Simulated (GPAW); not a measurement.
**O K-edge XANES of MnO2 (Pyrolusite, P4_2/mnm)**

What does one-electron theory with a core hole give for the O K edge of MnO2 (Pyrolusite, P4_2/mnm)?

Calculated with GPAW 26.7.0; X-ray absorption from dipole matrix elements to empty bands, plane-wave PAW LDA.

This is a report of a sequence of runs, with most program output left out.

### 1. The starting structure

It takes space group P4_2/mnm (No. 136, tetragonal). The conventional cell has a = 4.398 Å, b = 4.398 Å, c = 2.873 Å, α = 90.00°, β = 90.00°, γ = 90.00°. Mn has 6 O at 1.88 to 1.90 Å nearest. Nearest to O lie 3 Mn at 1.88 to 1.90 Å. Farther neighbours and most contacts between anions are not listed.

Structure file:

```cif
data_structure
_symmetry_space_group_name_H-M 'P 1'
_symmetry_Int_Tables_number 1
_cell_length_a 4.3983
_cell_length_b 4.3983
_cell_length_c 2.8730
_cell_angle_alpha 90.000
_cell_angle_beta 90.000
_cell_angle_gamma 90.000
_cell_volume 55.58
loop_
_atom_site_label
_atom_site_type_symbol
_atom_site_fract_x
_atom_site_fract_y
_atom_site_fract_z
_atom_site_occupancy
Mn1 Mn 0.50000 0.50000 0.50000 1
Mn2 Mn 0.00000 0.00000 0.00000 1
O3 O 0.80515 0.19485 0.50000 1
O4 O 0.69485 0.69485 0.00000 1
O5 O 0.19485 0.80515 0.50000 1
O6 O 0.30515 0.30515 0.00000 1
```

### 2. Ground state of the crystal

A plain self-consistent run shows whether there is a gap and which moments survive; both decide the set-up of the core-hole run.

The input, scf.py:

```python
import numpy as np
from ase import Atoms
from ase.parallel import parprint, paropen
from gpaw import GPAW, PW, FermiDirac, Mixer, MixerDif, setup_paths
from gpaw.test import gen
setup_paths.insert(0, '.')
gen('O', name='nch1s', xcname='LDA', corehole=(1, 0, 0), write_xml=True)
from gpaw.mpi import world
world.barrier()

atoms = Atoms('Mn2O4',
    cell=[[4.3983, 0, 0],
     [0, 4.3983, 0],
     [0, 0, 2.873]],
    scaled_positions=[[0.5, 0.5, 0.5],
     [0, 0, 0],
     [0.80515, 0.19485, 0.5],
     [0.69485, 0.69485, 0],
     [0.19485, 0.80515, 0.5],
     [0.30515, 0.30515, 0]],
    magmoms=[4.0, -4.0, 0.0, 0.0, 0.0, 0.0],
    pbc=True)
atoms.calc = calc = GPAW(legacy_gpaw=True, mode=PW(500, force_complex_dtype=True), xc='LDA', setups={2: 'nch1s'},
    kpts={'size': (6, 6, 9), 'gamma': True}, occupations=FermiDirac(0.05),
    charge=0, mixer=MixerDif(0.05, 8, 50), maxiter=150,
    convergence={'density': 0.0001, 'eigenstates': 1e-6}, txt='scf.txt')
energy = atoms.get_potential_energy() + calc.get_reference_energy()
ef = calc.get_fermi_level()
out = dict(energy=energy, fermi=ef, forces=atoms.get_forces().tolist(), magmoms=atoms.get_magnetic_moments().tolist())
parprint(f'all-electron energy {energy:.4f} eV, Fermi level {ef:.4f} eV')
ev = np.array([[calc.get_eigenvalues(k, s) for k in range(len(calc.get_ibz_k_points()))] for s in range(calc.get_number_of_spins())])
out['homo'], out['lumo'], out['counts'] = ev[ev < ef].max(), ev[ev > ef].min(), sorted(set((ev < ef).sum((0, 2)).tolist()))
out['filled'] = (ev[:, 0] < ef).sum(1).tolist()
import json
with paropen('out.json', 'w') as f:
    json.dump(out, f)
```

Run with:

```
$ OMP_NUM_THREADS=1 mpirun -n 4 gpaw python scf.py
```

Elapsed: 37 s, on 4 MPI ranks of AMD EPYC 9R14 (Zen 4), shared host; peak memory 0.26 GiB.

The mesh shows no gap, so the system is treated as a metal and the core electron is put at the Fermi level (neutral cell).

Site moments (μB): 2.34, -2.34, -0.03, 0.03, -0.03, 0.03.

### 3. Supercell without a hole, the energy reference

The photon energy needs a difference of total energies, so the cell and mesh of the coming hole run are first run without a hole.

scf.py, as its differences from that of step 2:

```diff
@@ -10,16 +10,22 @@
 
-atoms = Atoms('Mn2O4',
-    cell=[[4.3983, 0, 0],
-     [0, 4.3983, 0],
-     [0, 0, 2.873]],
-    scaled_positions=[[0.5, 0.5, 0.5],
+atoms = Atoms('Mn4O8',
+    cell=[[4.3983, 0, 2.873],
+     [0, 4.3983, 2.873],
+     [-4.3983, 0, 2.873]],
+    scaled_positions=[[0.25, 0.5, 0.75],
+     [0.75, 0.5, 0.25],
      [0, 0, 0],
-     [0.80515, 0.19485, 0.5],
-     [0.69485, 0.69485, 0],
-     [0.19485, 0.80515, 0.5],
-     [0.30515, 0.30515, 0]],
-    magmoms=[4.0, -4.0, 0.0, 0.0, 0.0, 0.0],
+     [0.5, 0, 0.5],
+     [0.55515, 0.19485, 0.75],
+     [0.05515, 0.19485, 0.25],
+     [0, 0.69485, 0.30515],
+     [0.5, 0.69485, 0.80515],
+     [0.94485, 0.80515, 0.75],
+     [0.44485, 0.80515, 0.25],
+     [0, 0.30515, 0.69485],
+     [0.5, 0.30515, 0.19485]],
+    magmoms=[4.0, 4.0, -4.0, -4.0, 0.0, 0.0, 0.0, 0.0, 0.0, 0.0, 0.0, 0.0],
     pbc=True)
-atoms.calc = calc = GPAW(legacy_gpaw=True, mode=PW(500, force_complex_dtype=True), xc='LDA', setups={2: 'nch1s'},
-    kpts={'size': (6, 6, 9), 'gamma': True}, occupations=FermiDirac(0.05),
+atoms.calc = calc = GPAW(legacy_gpaw=True, mode=PW(500, force_complex_dtype=True), xc='LDA', setups={4: 'nch1s'},
+    kpts={'size': (4, 4, 4), 'gamma': True}, occupations=FermiDirac(0.1),
     charge=0, mixer=MixerDif(0.05, 8, 50), maxiter=150,
```

Run time: 63 s. Hardware: 4 MPI ranks; peak memory 0.39 GiB; 4.2 min of CPU time.

Reference energy: -142152.971 eV with the cores included.

### 4. Spectrum with XCH, O atom 3

The holes are 5.3 Å apart. In GPAW the data set carries the hole's charge, so charge=0 means a charged cell and charge=-1 a neutral one. The excited electron is kept in the cell, where it fills the lowest empty states and screens the hole. After the field has converged, empty bands are computed with the density fixed and the dipole matrix elements are summed.

The absorber has 2 Mn at 1.88 Å and 1 Mn at 1.90 Å (distorted trigonal planar, site symmetry m2m).

The input, xas.py:

```python
import numpy as np
from ase import Atoms
from ase.parallel import parprint, paropen
from gpaw import GPAW, PW, FermiDirac, Mixer, MixerDif, setup_paths
from gpaw.test import gen
setup_paths.insert(0, '.')
gen('O', name='fch1s', xcname='LDA', corehole=(1, 0, 1), write_xml=True)
from gpaw.mpi import world
world.barrier()

atoms = Atoms('Mn4O8',
    cell=[[4.3983, 0, 2.873],
     [0, 4.3983, 2.873],
     [-4.3983, 0, 2.873]],
    scaled_positions=[[0.25, 0.5, 0.75],
     [0.75, 0.5, 0.25],
     [0, 0, 0],
     [0.5, 0, 0.5],
     [0.55515, 0.19485, 0.75],
     [0.05515, 0.19485, 0.25],
     [0, 0.69485, 0.30515],
     [0.5, 0.69485, 0.80515],
     [0.94485, 0.80515, 0.75],
     [0.44485, 0.80515, 0.25],
     [0, 0.30515, 0.69485],
     [0.5, 0.30515, 0.19485]],
    magmoms=[4.0, 4.0, -4.0, -4.0, 0.0, 0.0, 0.0, 0.0, 0.0, 0.0, 0.0, 0.0],
    pbc=True)
atoms.calc = calc = GPAW(legacy_gpaw=True, mode=PW(500, force_complex_dtype=True), xc='LDA', setups={4: 'fch1s'},
    kpts={'size': (4, 4, 4), 'gamma': True}, occupations=FermiDirac(0.1),
    charge=-1, mixer=MixerDif(0.05, 8, 50), maxiter=150,
    convergence={'density': 0.0001, 'eigenstates': 1e-6}, txt='scf.txt')
energy = atoms.get_potential_energy() + calc.get_reference_energy()
ef = calc.get_fermi_level()
out = dict(energy=energy, fermi=ef, forces=atoms.get_forces().tolist(), magmoms=atoms.get_magnetic_moments().tolist())
parprint(f'all-electron energy {energy:.4f} eV, Fermi level {ef:.4f} eV')
ev = np.array([[calc.get_eigenvalues(k, s) for k in range(len(calc.get_ibz_k_points()))] for s in range(calc.get_number_of_spins())])
out['homo'], out['lumo'], out['counts'] = ev[ev < ef].max(), ev[ev > ef].min(), sorted(set((ev < ef).sum((0, 2)).tolist()))
out['filled'] = (ev[:, 0] < ef).sum(1).tolist()

from ase.units import Ha
from gpaw.xas import dipole_matrix_elements
nb = int(calc.get_number_of_electrons() / 2) + 89
top, nb = nb, nb + 8 + nb // 12
nscf = calc.fixed_density(kpts={'size': (5, 5, 5), 'gamma': True}, nbands=nb,
    convergence={'bands': top, 'eigenstates': 5e-3}, maxiter=60, txt='nscf.txt')
cell = atoms.cell.array
ops = [cell.T @ U.T @ np.linalg.inv(cell.T) for U in nscf.wfs.kd.symmetry.op_scc]
E = np.arange(-6, 34, 0.1)
fwhm = np.interp(E, [4, 25], [0.9, 3.5])
Y, X, zero, highest = 0, 0, 1e9, 1e9
for spin in range(nscf.get_number_of_spins()):
    wfs = nscf.wfs
    mine = wfs.bd.get_slice()  # this rank's bands
    A = dipole_matrix_elements(wfs.setups[4])
    eps = np.zeros((wfs.kd.nibzkpts, nb))
    d = np.zeros((3, A.shape[1], wfs.kd.nibzkpts, nb), complex)
    for kpt in wfs.kpt_u:
        if kpt.s == spin and 4 in kpt.P_ani:
            eps[kpt.k, mine] = kpt.eps_n * Ha
            d[:, :, kpt.k, mine] = (kpt.weight * wfs.nspins / 2) ** 0.5 * np.inner(A, kpt.P_ani[4])
    world.sum(eps)
    world.sum(d)
    T = np.einsum('amkn,bmkn->abkn', d, d.conj()).real
    T = sum(np.einsum('ai,ijkn,bj->abkn', R, T, R) for R in ops) / len(ops)
    empty = eps > ef
    zero, highest = min(zero, eps[empty].min()), min(highest, eps[:, top - 1].min())
    lines = [(eps, T, empty)] if spin == 0 else lines + [(eps, T, empty)]
for eps, T, empty in lines:
    f = np.einsum('aakn->akn', T).reshape(3, -1)
    x = eps.ravel() - zero
    w = np.interp(x, E, fwhm) / 2.35482
    g = np.exp(-0.5 * ((E[:, None] - x) / w) ** 2) / (w * (2 * np.pi) ** 0.5)
    Y = Y + (f * empty.ravel()) @ g.T
    X = X + (f * ~empty.ravel()) @ g.T
out.update(E=E.round(2).tolist(), xas=Y.tolist(), xes=X.tolist(), zero=zero, valid=highest - zero, nk=len(eps), nb=nb)
for i in range(0, len(E), 10):
    parprint(f'{E[i]:7.2f}', *(f'{v:10.3e}' for v in Y[:, i]))
import json
with paropen('out.json', 'w') as f:
    json.dump(out, f)
```

Run with:

```
$ OMP_NUM_THREADS=1 mpirun -n 4 gpaw python xas.py
```

Run time: 2.2 min. Hardware: 4 MPI ranks; peak memory 0.65 GiB.

The O K spectrum, O atom 3, excited-electron core hole (neutral cell) (energy from the lowest empty level; intensity scaled to a mean of 1 over the first 20 eV; polarised curves are means over the symmetry-equivalent atoms):

```tsv
E (eV)	isotropic	ε ⊥ c	ε ∥ c
-2.0	0.00	0.00	0.00
-1.5	0.00	0.00	0.00
-1.0	0.00	0.00	0.00
-0.5	0.08	0.08	0.08
0.0	0.51	0.50	0.52
0.5	1.22	1.23	1.21
1.0	1.64	1.65	1.62
1.5	1.61	1.46	1.91
2.0	1.18	0.96	1.61
2.5	1.26	1.07	1.65
3.0	1.96	1.79	2.30
3.5	1.21	1.11	1.42
4.0	0.31	0.30	0.32
4.5	0.05	0.05	0.03
5.0	0.00	0.00	0.00
5.5	0.00	0.00	0.00
6.0	0.00	0.00	0.00
6.5	0.01	0.01	0.01
7.0	0.02	0.02	0.02
7.5	0.06	0.06	0.07
8.0	0.14	0.14	0.15
8.5	0.26	0.26	0.27
9.0	0.45	0.45	0.46
9.5	0.74	0.74	0.75
10.0	1.09	1.06	1.16
10.5	1.39	1.28	1.60
11.0	1.54	1.35	1.94
11.5	1.57	1.31	2.08
12.0	1.58	1.30	2.14
12.5	1.69	1.41	2.25
13.0	1.90	1.64	2.42
13.5	2.11	1.91	2.51
14.0	2.23	2.15	2.41
14.5	2.22	2.28	2.08
15.0	2.08	2.29	1.66
15.5	1.84	2.13	1.26
16.0	1.54	1.84	0.93
16.5	1.21	1.47	0.69
17.0	0.91	1.10	0.52
17.5	0.67	0.81	0.41
18.0	0.52	0.60	0.35
18.5	0.42	0.47	0.32
19.0	0.38	0.40	0.33
19.5	0.36	0.36	0.37
20.0	0.37	0.34	0.43
20.5	0.39	0.34	0.50
21.0	0.42	0.35	0.57
21.5	0.45	0.37	0.61
22.0	0.48	0.40	0.63
22.5	0.51	0.46	0.61
23.0	0.55	0.54	0.57
23.5	0.59	0.63	0.52
24.0	0.64	0.72	0.48
24.5	0.68	0.80	0.46
25.0	0.71	0.84	0.45
25.5	0.71	0.84	0.45
26.0	0.70	0.81	0.46
26.5	0.67	0.77	0.47
27.0	0.64	0.73	0.47
27.5	0.62	0.70	0.47
28.0	0.61	0.68	0.48
28.5	0.60	0.66	0.49
29.0	0.59	0.63	0.50
29.5	0.57	0.59	0.53
30.0	0.55	0.54	0.58
30.5	0.55	0.51	0.64
31.0	0.56	0.48	0.71
31.5	0.58	0.48	0.79
32.0	0.61	0.49	0.86
```

Main maxima below 24 eV (height): 1.2 eV (1.68), 3.0 eV (1.96) and 14.2 eV (2.24). A K edge sees empty p states; the first features are O p mixed into the empty d states of the Mn neighbours, and the broad ones above probably into the cations' higher empty bands.

The total-energy difference is 524.37 eV. The functional leaves an error in such absolute values: in the free atom LDA prices this hole 4.1 eV below PBE (computed apart), and PBE is itself good to a few eV.

### 5. Spectrum with HCH, O atom 3

The holes are 5.3 Å apart. The data set carries half a charge, which charge=0 leaves uncompensated but for the background. Half a hole is Slater's transition state, a compromise that weakens the attraction. After the field has converged, empty bands are computed with the density fixed and the dipole matrix elements are summed.

Changed against the first core-hole run: core hole from full to half.

xas.py, as its differences from that of step 4:

```diff
@@ -6,3 +6,3 @@
 setup_paths.insert(0, '.')
-gen('O', name='fch1s', xcname='LDA', corehole=(1, 0, 1), write_xml=True)
+gen('O', name='hch1s', xcname='LDA', corehole=(1, 0, 0.5), write_xml=True)
 from gpaw.mpi import world
@@ -28,5 +28,5 @@
     pbc=True)
-atoms.calc = calc = GPAW(legacy_gpaw=True, mode=PW(500, force_complex_dtype=True), xc='LDA', setups={4: 'fch1s'},
+atoms.calc = calc = GPAW(legacy_gpaw=True, mode=PW(500, force_complex_dtype=True), xc='LDA', setups={4: 'hch1s'},
     kpts={'size': (4, 4, 4), 'gamma': True}, occupations=FermiDirac(0.1),
-    charge=-1, mixer=MixerDif(0.05, 8, 50), maxiter=150,
+    charge=0, mixer=MixerDif(0.05, 8, 50), maxiter=150,
     convergence={'density': 0.0001, 'eigenstates': 1e-6}, txt='scf.txt')
```

Wall time 2.3 min (4 MPI ranks); peak memory 0.66 GiB.

```tsv
E (eV)	first run	this run
-2.0	0.00	0.00
-1.0	0.00	0.00
0.0	0.51	0.30
1.0	1.64	1.64
2.0	1.18	1.87
3.0	1.96	1.53
4.0	0.31	1.42
5.0	0.00	0.03
6.0	0.00	0.00
7.0	0.02	0.00
8.0	0.14	0.04
9.0	0.45	0.17
10.0	1.09	0.48
11.0	1.54	0.94
12.0	1.58	1.18
13.0	1.90	1.32
14.0	2.23	1.74
15.0	2.08	2.09
16.0	1.54	2.00
17.0	0.91	1.55
18.0	0.52	0.94
19.0	0.38	0.54
20.0	0.37	0.39
21.0	0.42	0.38
22.0	0.48	0.42
23.0	0.55	0.45
24.0	0.64	0.51
25.0	0.71	0.59
26.0	0.70	0.64
27.0	0.64	0.62
28.0	0.61	0.58
29.0	0.59	0.55
30.0	0.55	0.52
31.0	0.56	0.49
32.0	0.61	0.49
```

The scaled spectrum changes by 36 % r.m.s. A shift of +0.6 eV leaves 21 %. Another feature, at 3.5 eV (2.32), becomes the highest below 16 eV; the one at 14.2 eV (2.24) is now at 15.3 eV (2.11).

### 6. Reference energy of the cell

The cell and mesh change for the next run, so it gets a reference energy of its own.

The input, scf.py:

```python
import numpy as np
from ase import Atoms
from ase.parallel import parprint, paropen
from gpaw import GPAW, PW, FermiDirac, Mixer, MixerDif, setup_paths
from gpaw.test import gen
setup_paths.insert(0, '.')
gen('O', name='nch1s', xcname='LDA', corehole=(1, 0, 0), write_xml=True)
from gpaw.mpi import world
world.barrier()

atoms = Atoms('Mn2O4',
    cell=[[0, 0, 2.873],
     [4.3983, 0, 0],
     [0, 4.3983, 0]],
    scaled_positions=[[0.5, 0.5, 0.5],
     [0, 0, 0],
     [0.5, 0.80515, 0.19485],
     [0, 0.69485, 0.69485],
     [0.5, 0.19485, 0.80515],
     [0, 0.30515, 0.30515]],
    magmoms=[4.0, -4.0, 0.0, 0.0, 0.0, 0.0],
    pbc=True)
atoms.calc = calc = GPAW(legacy_gpaw=True, mode=PW(500, force_complex_dtype=True), xc='LDA', setups={2: 'nch1s'},
    kpts={'size': (6, 4, 4), 'gamma': True}, occupations=FermiDirac(0.1),
    charge=0, mixer=MixerDif(0.05, 8, 50), maxiter=150,
    convergence={'density': 0.0001, 'eigenstates': 1e-6}, txt='scf.txt')
energy = atoms.get_potential_energy() + calc.get_reference_energy()
ef = calc.get_fermi_level()
out = dict(energy=energy, fermi=ef, forces=atoms.get_forces().tolist(), magmoms=atoms.get_magnetic_moments().tolist())
parprint(f'all-electron energy {energy:.4f} eV, Fermi level {ef:.4f} eV')
ev = np.array([[calc.get_eigenvalues(k, s) for k in range(len(calc.get_ibz_k_points()))] for s in range(calc.get_number_of_spins())])
out['homo'], out['lumo'], out['counts'] = ev[ev < ef].max(), ev[ev > ef].min(), sorted(set((ev < ef).sum((0, 2)).tolist()))
out['filled'] = (ev[:, 0] < ef).sum(1).tolist()
import json
with paropen('out.json', 'w') as f:
    json.dump(out, f)
```

Run with:

```
$ OMP_NUM_THREADS=1 mpirun -n 4 gpaw python scf.py
```

The job ended after 17 s (4 MPI ranks; peak memory 0.24 GiB).

### 7. Spectrum with XCH, O atom 3

A smaller cell brings the holes closer; here they are 2.9 Å apart.

Changed against the first core-hole run: supercell atoms from 12 to 6; the field's mesh follows (4×4×4 to 6×4×4).

The input, xas.py:

```python
import numpy as np
from ase import Atoms
from ase.parallel import parprint, paropen
from gpaw import GPAW, PW, FermiDirac, Mixer, MixerDif, setup_paths
from gpaw.test import gen
setup_paths.insert(0, '.')
gen('O', name='fch1s', xcname='LDA', corehole=(1, 0, 1), write_xml=True)
from gpaw.mpi import world
world.barrier()

atoms = Atoms('Mn2O4',
    cell=[[0, 0, 2.873],
     [4.3983, 0, 0],
     [0, 4.3983, 0]],
    scaled_positions=[[0.5, 0.5, 0.5],
     [0, 0, 0],
     [0.5, 0.80515, 0.19485],
     [0, 0.69485, 0.69485],
     [0.5, 0.19485, 0.80515],
     [0, 0.30515, 0.30515]],
    magmoms=[4.0, -4.0, 0.0, 0.0, 0.0, 0.0],
    pbc=True)
atoms.calc = calc = GPAW(legacy_gpaw=True, mode=PW(500, force_complex_dtype=True), xc='LDA', setups={2: 'fch1s'},
    kpts={'size': (6, 4, 4), 'gamma': True}, occupations=FermiDirac(0.1),
    charge=-1, mixer=MixerDif(0.05, 8, 50), maxiter=150,
    convergence={'density': 0.0001, 'eigenstates': 1e-6}, txt='scf.txt')
energy = atoms.get_potential_energy() + calc.get_reference_energy()
ef = calc.get_fermi_level()
out = dict(energy=energy, fermi=ef, forces=atoms.get_forces().tolist(), magmoms=atoms.get_magnetic_moments().tolist())
parprint(f'all-electron energy {energy:.4f} eV, Fermi level {ef:.4f} eV')
ev = np.array([[calc.get_eigenvalues(k, s) for k in range(len(calc.get_ibz_k_points()))] for s in range(calc.get_number_of_spins())])
out['homo'], out['lumo'], out['counts'] = ev[ev < ef].max(), ev[ev > ef].min(), sorted(set((ev < ef).sum((0, 2)).tolist()))
out['filled'] = (ev[:, 0] < ef).sum(1).tolist()

from ase.units import Ha
from gpaw.xas import dipole_matrix_elements
nb = int(calc.get_number_of_electrons() / 2) + 46
top = nb
nscf = calc.fixed_density(kpts={'size': (8, 5, 5), 'gamma': True},
    convergence={'eigenstates': 1.0}, txt='nscf.txt')
nscf.diagonalize_full_hamiltonian(nbands=nb)
cell = atoms.cell.array
ops = [cell.T @ U.T @ np.linalg.inv(cell.T) for U in nscf.wfs.kd.symmetry.op_scc]
E = np.arange(-6, 34, 0.1)
fwhm = np.interp(E, [4, 25], [0.9, 3.5])
Y, X, zero, highest = 0, 0, 1e9, 1e9
for spin in range(nscf.get_number_of_spins()):
    wfs = nscf.wfs
    mine = wfs.bd.get_slice()  # this rank's bands
    A = dipole_matrix_elements(wfs.setups[2])
    eps = np.zeros((wfs.kd.nibzkpts, nb))
    d = np.zeros((3, A.shape[1], wfs.kd.nibzkpts, nb), complex)
    for kpt in wfs.kpt_u:
        if kpt.s == spin and 2 in kpt.P_ani:
            eps[kpt.k, mine] = kpt.eps_n * Ha
            d[:, :, kpt.k, mine] = (kpt.weight * wfs.nspins / 2) ** 0.5 * np.inner(A, kpt.P_ani[2])
    world.sum(eps)
    world.sum(d)
    T = np.einsum('amkn,bmkn->abkn', d, d.conj()).real
    T = sum(np.einsum('ai,ijkn,bj->abkn', R, T, R) for R in ops) / len(ops)
    empty = eps > ef
    zero, highest = min(zero, eps[empty].min()), min(highest, eps[:, top - 1].min())
    lines = [(eps, T, empty)] if spin == 0 else lines + [(eps, T, empty)]
for eps, T, empty in lines:
    f = np.einsum('aakn->akn', T).reshape(3, -1)
    x = eps.ravel() - zero
    w = np.interp(x, E, fwhm) / 2.35482
    g = np.exp(-0.5 * ((E[:, None] - x) / w) ** 2) / (w * (2 * np.pi) ** 0.5)
    Y = Y + (f * empty.ravel()) @ g.T
    X = X + (f * ~empty.ravel()) @ g.T
out.update(E=E.round(2).tolist(), xas=Y.tolist(), xes=X.tolist(), zero=zero, valid=highest - zero, nk=len(eps), nb=nb)
for i in range(0, len(E), 10):
    parprint(f'{E[i]:7.2f}', *(f'{v:10.3e}' for v in Y[:, i]))
import json
with paropen('out.json', 'w') as f:
    json.dump(out, f)
```

Run with:

```
$ OMP_NUM_THREADS=1 mpirun -n 4 gpaw python xas.py
```

It took 2.2 min on 4 MPI ranks; peak memory 0.52 GiB; 8.9 min of CPU time.

These settings depart from the first run's and aren't meant as converged.

Against the first run the r.m.s. difference is 15 %. The highest intensity below 16 eV goes from 14.2 eV (2.24) to 13.6 eV (2.22).

```tsv
E (eV)	first run	this run
-2.0	0.00	0.00
-0.5	0.08	0.11
1.0	1.64	1.71
2.5	1.26	1.47
4.0	0.31	0.23
5.5	0.00	0.00
7.0	0.02	0.08
8.5	0.26	0.52
10.0	1.09	1.36
11.5	1.57	1.49
13.0	1.90	2.09
14.5	2.22	2.02
16.0	1.54	1.21
17.5	0.67	0.55
19.0	0.38	0.41
20.5	0.39	0.49
22.0	0.48	0.57
23.5	0.59	0.68
25.0	0.71	0.74
26.5	0.67	0.66
28.0	0.61	0.59
29.5	0.57	0.54
31.0	0.56	0.58
```

[end of part 1 of 2]

[Logs are printed without paths, hosts, clocks, repeated set-up lines and the standing remarks that a program may print on its own settings, such as how far it seeks lower states.]

[Hosts, paths, dates, database ids (printed as entryN), source tags and the programs' standing remarks are cut or masked in the printed files.]

[Lists of maxima count a maximum above −3 eV only where it reaches 4 % of the highest in the window and stands out from its surroundings by 2 % of it (1.5 % where it reaches 55 %); shoulders and weaker maxima are passed over, and of the rest the first, up to two pre-edge ones and the few strongest are named.]
